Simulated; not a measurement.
# Photoemission of C(111) with Li, part 2 of 4

Aim: core-level components, unfolded bands and work function of C(111) with Li.

DFT, PBE, plane-wave PAW, default files, scalar-relativistic.

So far, gap on the k-mesh (eV): step 2 (relaxing the atoms) 0.403.

### Step 3. Layer-resolved bands, DOS and potential

This is the main run. States are solved along the surface zone's path and weighed by where they lie along the normal, since photoemission sees the top layers. The cell holds 4 small cells, so the bands are unfolded.

input.yaml

```yaml
crystal:
  lattice:
    - [5.044499777, 0.0, 0.0]
    - [2.5222498885, 4.3686649563, 0.0]
    - [0.0, 0.0, 21.7336689229]
  atoms:
    - { symbol: Li, position: [0.0, 0.0, 0.6813014932] }
    - { symbol: Li, position: [0.5, 0.0, 0.6813014932] }
    - { symbol: Li, position: [0.0, 0.5, 0.6813014932] }
    - { symbol: Li, position: [0.5, 0.5, 0.6813014932] }
    - { symbol: C, position: [0.0, 0.0, 0.5838869669] }
    - { symbol: C, position: [0.5, 0.0, 0.5838869669] }
    - { symbol: C, position: [0.0, 0.5, 0.5838869669] }
    - { symbol: C, position: [0.5, 0.5, 0.5838869669] }
    - { symbol: C, position: [0.8333333333, 0.3333333333, 0.5661700541] }
    - { symbol: C, position: [0.3333333333, 0.3333333333, 0.5661700541] }
    - { symbol: C, position: [0.8333333333, 0.8333333333, 0.5661700541] }
    - { symbol: C, position: [0.3333333333, 0.8333333333, 0.5661700541] }
    - { symbol: C, position: [0.8333333333, 0.3333333333, 0.4909581224] }
    - { symbol: C, position: [0.3333333333, 0.3333333333, 0.4909581224] }
    - { symbol: C, position: [0.8333333333, 0.8333333333, 0.4909581224] }
    - { symbol: C, position: [0.3333333333, 0.8333333333, 0.4909581224] }
    - { symbol: C, position: [0.1666666667, 0.1666666667, 0.4684519476] }
    - { symbol: C, position: [0.6666666667, 0.1666666667, 0.4684519476] }
    - { symbol: C, position: [0.1666666667, 0.6666666667, 0.4684519476] }
    - { symbol: C, position: [0.6666666667, 0.6666666667, 0.4684519476] }
    - { symbol: C, position: [0.1666666667, 0.1666666667, 0.396842895] }
    - { symbol: C, position: [0.6666666667, 0.1666666667, 0.396842895] }
    - { symbol: C, position: [0.1666666667, 0.6666666667, 0.396842895] }
    - { symbol: C, position: [0.6666666667, 0.6666666667, 0.396842895] }
    - { symbol: C, position: [0.0, 0.0, 0.373153747] }
    - { symbol: C, position: [0.5, 0.0, 0.373153747] }
    - { symbol: C, position: [0.0, 0.5, 0.373153747] }
    - { symbol: C, position: [0.5, 0.5, 0.373153747] }
    - { symbol: H, position: [0.0, 0.0, 0.322080916] }
    - { symbol: H, position: [0.5, 0.0, 0.322080916] }
    - { symbol: H, position: [0.0, 0.5, 0.322080916] }
    - { symbol: H, position: [0.5, 0.5, 0.322080916] }
kpoints:
  mp_grid: { grid: [6, 6, 1] }
scf:
  occupations: { method: fermi_dirac, width: 0.02 }
  n_extra_bands: 23
hamiltonian:
  xc: pbe
  pseudopotentials: { kind: paw }
output:
  forces: true
  write_potential: true
  volumetric_format: []
  dos:
    projected:
      site_lists:
        adsorbate: [0, 1, 2, 3]
        layer_1: [4, 5, 6, 7]
        layer_2: [8, 9, 10, 11]
        layer_3: [12, 13, 14, 15]
        middle: [16, 17, 18, 19]
        other_layers: [20, 21, 22, 23, 24, 25, 26, 27, 28, 29, 30, 31]
    de: 0.05
    e_range: [-30, 12]
    method: { smearing: { sigma: 0.12, scheme: gaussian } }
  eigenstates:
    kpoints:
      - [0.33333333, -0.33333333, 0.0]
      - [0.25, -0.375, 0.0]
      - [0.16666667, -0.41666667, 0.0]
      - [0.08333333, -0.45833333, 0.0]
      - [0.0, 0.5, 0.0]
      - [-0.08333333, 0.45833333, 0.0]
      # [... 29 more points ...]
      - [0.25, 0.5, 0.0]
      - [0.29166667, -0.41666667, 0.0]
    e_range: [-8.0, 6.0]
    unfold:
      supercell_matrix: [[2, 0, 0], [0, 2, 0], [0, 0, 1]]
      layers:
        axis: 3
        edges: [0.138035, 0.424817, 0.424917, 0.575586, 0.575686, 0.865345]
efield:
  axis: 3
  dipole_correction: true
```

The run is started by

```sh
$ dft run input.yaml --threads 4 --pin off --max-ram 11264MiB --backend cpu --events-out ev --progress --plain --runs-dir out
```

Numbers of over 12 decimals in the logs are rounded to 6 here.

Log:

```text
[...]
Crystal: 32 atoms, lattice volume = 478.961 Å³
Basis set: ecut = 420 eV, 9439 PW (Γ), exchange–correlation on 72×72×300 points (8 copies of the dense FFT grid, shifted against one another)
Bands: 79, of which v1, the nominal top of the filled ones, is band 56 counted from 1 (55 counted from 0)
Symmetry: 24 space group operations
[...]
k-points: 7 of 36 (time reversal used)
[...]
SCF iter   1: F=—  HF=-6895.858546 eV  |F-HF|=—  |Δ(HF+E_count)|=         —  Δρ=9.50e-3  dr2=3.77e0  ethr=1.77e-3  p=-0.086 e·Å  D=-3.27e-2 V/Å  ΔV_dip=0.71 eV  dr2_dipole=5.51e-1  V_vac-E_F(+/−)=4.24/3.52 eV  ⟨swp⟩=15.6  Hψ=4168  notcnv=0  defer=53
[...]
SCF iter  10: F=-6895.544466 eV  HF=-6895.544466 eV  |F-HF|=4.41e-8  |Δ(HF+E_count)|=   1.34e-7  Δρ=1.93e-6  dr2=4.87e-8  ethr=8.93e-11  p=-0.164 e·Å  D=-6.21e-2 V/Å  ΔV_dip=1.35 eV  dr2_dipole=1.47e-8  V_vac-E_F(+/−)=3.91/2.56 eV  ⟨swp⟩=32.6  Hψ=6191  notcnv=0
[...]
SCF 1 converged in 10 iterations: F = -6895.544466 eV  dr2 = 4.87e-8
[...]
NSCF: frozen V_eff on 37 k-points
efield: sawtooth ramp at fractional position 0.9517 (kept from the solve that this one continues, or follows in the run), width 0.1000; the density the first Hamiltonian is built on has a dipole p = -0.164 e·Å; the dipole correction subtracts the counter field D = -6.21e-2 V/Å, which shifts the + side's vacuum level by +1.35 eV against the − side's; the planar-averaged density in the ramp window peaks in size at 1.9e-5 e/Å³
[...]
SCF converged after 10 iterations
Free energy (F): -6895.544466 eV
[...]
Internal energy: -6895.544461 eV  (E = F + TS)
E sigma→0 (E₀):  -6895.544463 eV
Entropy (-TS):   -0.000005 eV (-0.000 meV/atom)
Fermi energy:    2.354429 eV
Dipole field:    D = -0.061975 V/Å  (p = -0.164042 e·Å, saw-weighted, corrected)
Work function:   Φ+ = 3.9063 eV   Φ− = 2.5595 eV
[...]
--- Forces (eV/Å), atoms counted from 1 ---
  atom   1  Li    -0.00000000     0.00000000     0.00114539
  atom   2  Li    -0.00000000     0.00000000     0.00114539
  atom   3  Li    -0.00000000     0.00000000     0.00114539
  atom   4  Li     0.00000000     0.00000000     0.00114539
  atom   5  C     -0.00000000     0.00000000    -0.00358278
  atom   6  C      0.00000000     0.00000000    -0.00358278
  atom   7  C     -0.00000000     0.00000000    -0.00358278
  atom   8  C      0.00000000     0.00000000    -0.00358278
  atom   9  C     -0.00000000    -0.00000000    -0.00165010
  atom  10  C     -0.00000000    -0.00000000    -0.00165010
  atom  11  C      0.00000000    -0.00000000    -0.00165010
  atom  12  C     -0.00000000    -0.00000000    -0.00165010
  atom  13  C      0.00000000     0.00000000     0.00857283
  atom  14  C      0.00000000     0.00000000     0.00857283
  atom  15  C      0.00000000     0.00000000     0.00857283
  atom  16  C     -0.00000000     0.00000000     0.00857283
  atom  17  C     -0.00000000    -0.00000000     0.01167185
  atom  18  C      0.00000000    -0.00000000     0.01167185
  atom  19  C      0.00000000    -0.00000000     0.01167185
  atom  20  C      0.00000000    -0.00000000     0.01167185
  atom  21  C     -0.00000000     0.00000000    -1.00650882
  atom  22  C     -0.00000000     0.00000000    -1.00650882
  atom  23  C     -0.00000000     0.00000000    -1.00650882
  atom  24  C     -0.00000000     0.00000000    -1.00650882
  atom  25  C      0.00000000    -0.00000000     0.83838101
  atom  26  C      0.00000000    -0.00000000     0.83838101
  atom  27  C      0.00000000    -0.00000000     0.83838101
  atom  28  C      0.00000000    -0.00000000     0.83838101
  atom  29  H      0.00000000     0.00000000     0.15195766
  atom  30  H      0.00000000     0.00000000     0.15195766
  atom  31  H      0.00000000     0.00000000     0.15195766
  atom  32  H      0.00000000     0.00000000     0.15195766
  max |Σ_I F_I| component: 5.18e-5 eV/Å
--- Band table (eV; the first three rows and the last of 7) ---
  k-point 0: bands = [... 52 lower, 1.5091, 2.0691, 2.0691, 2.0691, 2.5240, 3.9735, 3.9735, 3.9735, ... 19 higher]
  k-point 1: bands = [... 52 lower, 1.2466, 2.0355, 2.0902, 2.0902, 2.6290, 3.8026, 4.0637, 4.0637, ... 19 higher]
  k-point 2: bands = [... 52 lower, 1.1653, 1.8921, 2.1152, 2.1152, 2.7848, 3.3582, 4.2463, 4.2463, ... 19 higher]
  k-point 6: bands = [... 52 lower, 1.8636, 1.8636, 1.8636, 2.0719, 3.1995, 3.1995, 3.1995, 6.1118, ... 19 higher]
```

Elapsed: 81 s, on 4 threads of Arm Neoverse V1, shared host; peak memory 1.8 GiB; 5.3 min of CPU time.

In the SCF lines HF is the Harris–Foulkes energy and dr2 the Hartree energy of the density residual, in eV; the loop may stop once dr2 is under the threshold and the program's other checks hold. Hψ counts applications of the Hamiltonian.

This step gave:

```yaml
fermi_energy: 2.354 eV
zero_of_energy: valence-band maximum
share_of_occupied_states_in_no_projected_shell: 0.0056 of the occupied states in the window
```

A(k,E), total over k along the path and E. Zero: valence-band maximum.

Ten even steps from '_' (0.0 eV⁻¹) to '@' (4.4 eV⁻¹), each cell a mean:
```
____--____________----______..--..__________________::::____
______--..__________::======--______________..::----..______
________::..____________________________::--::::..__________
__________::--..____________________::--::__________________
______________::--==--::....--======..______________________
....::::::____________::==--..______________......::::......
::::......----::________..__________::----==--::::......::::
______________::--....**%%##--__::==..______________________
__________________--%%++====**%%::__________________________
__________________==++%%@@@@++::--__________________________
________________::--==::__..====..--::______________________
______________..--..--++%%%%======__::..____________________
____________::==::**----__..++::----__::--..________________
________--==::--==::--______..**--==**--..--====--__________
____..--..__::****##++::::::==++**--..++**======++++==..____
--==::______++::----__..::......--==..__::==++==::::__--====
____..____==........__________::__..--..______..::::..______
====----++----====..____________::--__::--..____::::----====
==::____====..__________________..__::..--**##==--==--..::==
__::::::==--++==..________________::::::____::====--++==..__
____::++::++::--__________________::::::________..::__::____
____::..::__--++::______________..====--____::==--++==....__
```
Columns: k along the path (Å⁻¹) from 0 to 3.93; rows upwards: E (eV) from -7.47 to 2.74.

A(k,E), top over k along the path and E. Zero: valence-band maximum.

Ten even steps from '_' (0.00 eV⁻¹) to '@' (2.14 eV⁻¹), each cell a mean:
```
____**..____________________________________________++==____
______**--__________________________________::==####::______
________++--____________________________==##++==::__________
__________++++::____________________--**==__________________
______________--==++--::....--====++::______________________
..::::----..__________::--::..______________....::::--::::..
----::..::==++==__________________..==++++++==----::::::----
______________--**::__::----..__==**::______________________
__________________**%%++====##@@--__________________________
__________________::--**%%%%--....__________________________
________________........____::::__..________________________
________________..__..________..::__________________________
____________..::..::____________....__....__________________
________..........____________..__..::..__........__________
____________....::::....____......____::::........::..______
::..________..__..______________....____..::::..______..::::
__________::____________________________________..__________
______..::..__..__________________..______________....______
________....________________________..__......____::..______
______......::..____________________....______....__....____
______::__::..______________________..________________..____
____..________....________________......____________________
```
Columns: k along the path (Å⁻¹) from 0 to 3.93; rows upwards: E (eV) from -7.47 to 2.74.

A(k,E), middle over k along the path and E. Zero: valence-band maximum.

Ten even steps from '_' (0.00 eV⁻¹) to '@' (2.32 eV⁻¹), each cell a mean:
```
____________________________________________________________
____________________________________________________________
____________________________________________________________
____________..________________________..____________________
______________..::--::..__..::::::::________________________
____......____________..::::______________________......____
......__......______________________..::::::::..............
____________________..**%%##--____..________________________
____________________++--::..==++..__________________________
__________________========++--::--__________________________
________________::----..__..----..--::______________________
______________..--..--**@@@@====--__::..____________________
____________::==::++====__..**::--::__::--::________________
________::==::::--::==______..++----==::..--++++--__________
____..--..__::++++**==......--++++--..--++======++++==..____
++==::______++::::--__......__..--++::__..------::::__--++++
____..____==........__________::__..==::________..::..______
==--::::++--::==++..____________::::__--==..____....------==
....____----..__________________..__::..--**##++----::__....
__....::----====::________________::..::____..====------____
____::++..==::--__________________::....________::::__..____
____::..::__::==::________________----::____..::::==--....__
```
Columns: k along the path (Å⁻¹) from 0 to 3.93; rows upwards: E (eV) from -7.47 to 2.74.

A(k,E), bottom over k along the path and E. Zero: valence-band maximum.

Values in eV⁻¹, 12 rows by 16 columns, each cell a mean:
```
0.00 0.00 0.00 0.01 0.18 0.97 0.87 0.93 0.69 0.04 0.01 0.00 0.00 0.00 0.00 0.00
0.00 0.00 0.00 0.01 0.01 0.03 0.06 0.05 0.02 0.01 0.01 0.01 0.00 0.00 0.00 0.00
0.00 0.00 0.00 0.02 0.08 0.16 0.23 0.19 0.12 0.05 0.01 0.00 0.00 0.00 0.00 0.00
0.01 0.01 0.02 0.04 0.02 0.02 0.22 0.07 0.01 0.03 0.03 0.02 0.02 0.02 0.01 0.01
0.00 0.00 0.00 0.01 0.04 0.31 0.68 0.49 0.22 0.03 0.01 0.00 0.00 0.00 0.00 0.00
0.00 0.00 0.00 0.01 0.14 0.71 0.66 0.88 0.46 0.21 0.01 0.01 0.00 0.00 0.00 0.00
0.00 0.01 0.02 0.13 0.51 0.66 0.67 0.73 0.56 0.31 0.23 0.05 0.02 0.01 0.00 0.00
0.01 0.12 0.42 0.55 0.81 0.59 0.07 0.18 0.92 0.68 0.79 0.48 0.34 0.27 0.04 0.01
0.11 0.17 0.07 0.49 0.57 0.42 0.38 0.38 0.46 0.47 0.25 0.77 0.87 0.48 0.27 0.12
0.83 0.47 0.47 0.44 0.42 0.01 0.01 0.01 0.14 0.34 0.29 0.27 0.09 0.46 0.41 0.78
0.59 0.39 0.70 0.61 0.20 0.01 0.00 0.00 0.02 0.42 0.39 0.49 0.72 0.65 0.88 0.49
0.02 0.36 0.46 0.60 0.36 0.01 0.00 0.00 0.06 0.55 0.30 0.08 0.69 0.83 0.34 0.06
```
Columns: k along the path (Å⁻¹) from 0 to 3.93; rows upwards: E (eV) from -7.47 to 2.74.

(Continued in part 3 of 4.)

[Logs are printed without paths, hosts, clocks, repeated set-up lines and the standing remarks that a program may print on its own settings, such as how far it seeks lower states.]

[Hosts, paths, dates, database ids (printed as entryN), source tags and the programs' standing remarks are cut or masked in the printed files.]

[Maps of the electrostatic potential energy from the program leave out the sawtooth potential of an applied field or a dipole correction, so their vacuum need not be flat; work functions include it.]
